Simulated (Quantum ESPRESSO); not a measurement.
# Effective band structure of InGa3P4 (In on 25 % of the Ga sites, one arrangement), part 2 of 2

Aim: the bands of InGa3P4 (In on 25 % of the Ga sites, one arrangement) unfolded onto the small cell's zone, to see what the second element does to them. Spin–orbit coupling is left out of the bands unless a step names it.

Quantum ESPRESSO 7.5; DFT, LDA, plane waves, ultrasoft GBRV pseudopotentials, scalar-relativistic.

So far, gap on the k-mesh (eV): step 2 (relaxation) 0.906; step 3 (self-consistent run) 0.906.

The structure was built from a prototype and need not be the compound's stable phase.

### Step 5. Unfolding onto the small cell (continued)

A(k,E), total over k along the path and E. Zero: valence-band maximum.

Ten even steps from '_' (0.01 eV⁻¹) to '@' (3.50 eV⁻¹), each cell a mean:
```
----::--++##==....==::________________--..______::++==--::..
__________::%%@@%%++..____________________________..==**%%%%
____________..--==------::__________::________........::--==
__________________..==::::::______..________....::--....____
________......____..::::..::::____::......::::......::::..__
........::::::..........--..::--==--::--::..__________..::..
::::::::......::....____..::--====::..__________________::..
....__________..::____________..________________________..::
______________..::______________________________________..::
________..::++%%@@==..______________________________::==##@@
......==****----::++==__________________________::--::--==::
******==..__::..__::====______________________::::__::::::__
::::..______..____....====________________..--..__..::..____
__________....______::..==++::______..::--::______::..::____
__________..__________..__--****++==--::..______::..::______
________....__________..____..::----..________::......______
________..____________....________..--......::::__::________
________::______________..____________------..__....________
______::________________....____________________..__________
____....__________________..__________________::..__________
____..______________________..______________::..____________
__....______________________....________..::..______________
```
Columns: k along the path (Å⁻¹) from 0 to 3.71 (not evenly spaced); rows upwards: E (eV) from -6.24 to 4.57.

Peaks of A(k,E) at the labelled points: for each region the eleven nearest the zero at most, each over 6 % of that point's highest, and the highest may be left out; weight and spread sum the levels within three half widths or 0.3 eV, so near peaks share levels. Peaks of the spectral function:

```tsv
point	weight on	E (eV)	A (1/eV)	weight near the peak	rms spread of levels (eV)
L	total	-6.19	0.48	0.224	0
L	total	-1.13	2.807	1.961	0.146
L	total	1.11	1.072	0.826	0.162
L	total	1.33	1.067	1.018	0.248
L	total	1.73	0.646	0.65	0.188
L	total	4.45	1.545	0.989	0.091
L	total	4.51	1.542	0.989	0.091
Γ	total	-1.03	0.356	0.126	0.09
Γ	total	-0.05	5.549	2.79	0.042
Γ	total	0.91	1.674	0.715	0.056
Γ	total	1.87	0.601	0.246	0.104
Γ	total	3.71	5.887	2.79	0.012
X	total	-6.19	0.595	0.276	0
X	total	-2.71	3.794	1.967	0.05
X	total	1.49	2.352	1.971	0.206
X	total	1.77	2.1	1.85	0.17
U	total	-5.77	0.168	0.061	0
U	total	-3.91	2.094	0.975	0
U	total	-2.29	1.966	0.959	0.063
U	total	1.91	1.81	0.838	0
U	total	4.51	1.847	0.964	0.093
K	total	-6.13	0.532	0.244	0.014
K	total	-3.93	2.091	0.974	0
K	total	-2.31	2.045	1.012	0.092
K	total	1.91	1.859	0.868	0
K	total	2.57	0.324	0.103	0
K	total	4.47	1.821	0.99	0.139
```

Edge weights, by row:

```tsv
state (among the solved points)	E (eV)	k1	k2	k3	weight
valence top	0	0	0	0	0.921
valence top	0	0	0.5	0	0.033
valence top	0	0.5	0	0	0.033
valence top	0	0.5	0.5	0	0.012
conduction bottom	0.906	0	0	0	0.69
conduction bottom	0.906	0	0.5	0	0.138
conduction bottom	0.906	0.5	0	0	0.138
conduction bottom	0.906	0.5	0.5	0	0.033
```

States with weight above 0.08 nearest the zero at L of the zone, within the window kept, -6.5 to 4.6 eV (levels that the program groups as degenerate share a row):

```tsv
E (eV)	weight, total
-1.38	0.50
-1.16	0.49
-1.11	0.48
-0.98	0.49
1.08	0.38
1.33	0.32
1.52	0.13
1.76	0.19
4.39	0.50
4.57	0.49
```

States with weight above 0.08 nearest the zero at Γ of the zone, within the window kept, -6.5 to 4.6 eV (levels that the program groups as degenerate share a row):

```tsv
E (eV)	weight, total
-0.10	0.93
-0.08	0.94
0.00	0.92
0.91	0.69
1.37	0.13
1.87	0.21
3.70	0.91
3.72	0.94
3.72	0.94
```

States with weight above 0.08 nearest the zero at X of the zone, within the window kept, -6.5 to 4.6 eV (levels that the program groups as degenerate share a row):

```tsv
E (eV)	weight, total
-2.78	0.50
-2.73	0.49
-2.70	0.49
-2.64	0.48
1.08	0.12
1.33	0.18
1.46	0.50
1.52	0.37
1.76	0.31
1.80	0.49
```

States with weight above 0.08 nearest the zero at U of the zone, within the window kept, -6.5 to 4.6 eV (levels that the program groups as degenerate share a row):

```tsv
E (eV)	weight, total
-6.37	0.13
-3.92	0.97
-2.29	0.90
1.91	0.84
2.39	0.11
4.24	0.13
4.51	0.83
```

### Step 6. Outcome

```
least gap of the main run, on its meshes and path                                                       : 0.91 eV
valence top among the solved points                                                                     : 0.00 eV, weight 0.92 at (0.00, 0.00, 0.00) of the small cell's zone
conduction bottom among the solved points                                                               : 0.91 eV, weight 0.69 at (0.00, 0.00, 0.00) of the small cell's zone
weight of the stored levels near the edges (6 eV each way at most) held by levels of under half a state : 25 %, in 8.2 levels a point
```

What this shows: In InGa3P4 (In on 25 % of the Ga sites, one arrangement), 56 % of the unfolded weight of the stored levels near the edges (6 eV each way at most) lies in levels of weight 0.8 or more, which follow one band of the small cell, and 25 % in levels under 0.5; close or degenerate levels can share a band's weight without a visible splitting, and the cell has a gap of 0.91 eV. At 21.2 eV the valence spectrum has its highest listed peaks within 10.8 eV at 2.4 eV (P 3p), 3.1 eV (P 3p), 6.4 eV (P 3p) and 9.8 eV (mixed, Ga 4p leading). At 1486.7 eV the valence spectrum has its highest listed peaks within 13 eV at 2.3 eV (mixed, P 3p leading), 3.2 eV (mixed, P 3p leading), 6.4 eV (Ga 4s), 9.8 eV (P 3s) and 10.2 eV (P 3s), and the deeper Ga 3d line at 14.7 eV is higher still (without the spin–orbit splitting that a measurement shows). The shell named is the one with most of the intensity, cross sections included, not always the one with most states there. In the main run, from 1486.7 eV towards hard X-rays the P 3s share grows by 12 points, as its cross section falls more slowly with photon energy than those of the shells it gains on. Semilocal functionals put filled localised shells such as In 4d too near the top of the filled states. The spectra rest on a 4×4×4 mesh, so closely spaced maxima can be ripples of the mesh. Spin–orbit coupling is left out, which matters for the heavy atoms here. Semilocal Kohn–Sham gaps are too small. Point labels of the unfolded spectra are those of the small cell's ideal zone; band tables of other cells use their own zones, and a strained cell shifts the points a little. One cell of 16 atoms and one direction of each star were sampled; over many such cells the split levels would merge into broadened bands.

Wall times in the study that this comes from, which may hold more runs than are used here (LDA, InGa3P4, 16 atoms, cutoff 544.2 eV), all on 8 MPI ranks of Arm Neoverse V2, shared host:

| program | run | k-mesh | wall time |
| --- | --- | --- | --- |
| Quantum ESPRESSO's pw.x | relaxation of atoms | 4×4×4 | 9 min |
| Quantum ESPRESSO's pw.x | SCF | 4×4×4 | 2.5 min |
| Quantum ESPRESSO's projwfc.x | projections | 4×4×4 | 2.8 s |
| Quantum ESPRESSO's pw.x | bands at fixed density | – | 5 min |

Each time is that of one step. Some steps read the files of earlier runs, which need not all be listed here.

[Logs are printed without paths, hosts, clocks, repeated set-up lines and the standing remarks that a program may print on its own settings, such as how far it seeks lower states.]

[Hosts, paths, dates, database ids (printed as entryN), source tags and the programs' standing remarks are cut or masked in the printed files.]

[Maps of the electrostatic potential energy from the unnamed code leave out the sawtooth potential of an applied field or a dipole correction, so their vacuum need not be flat; work functions include it.]
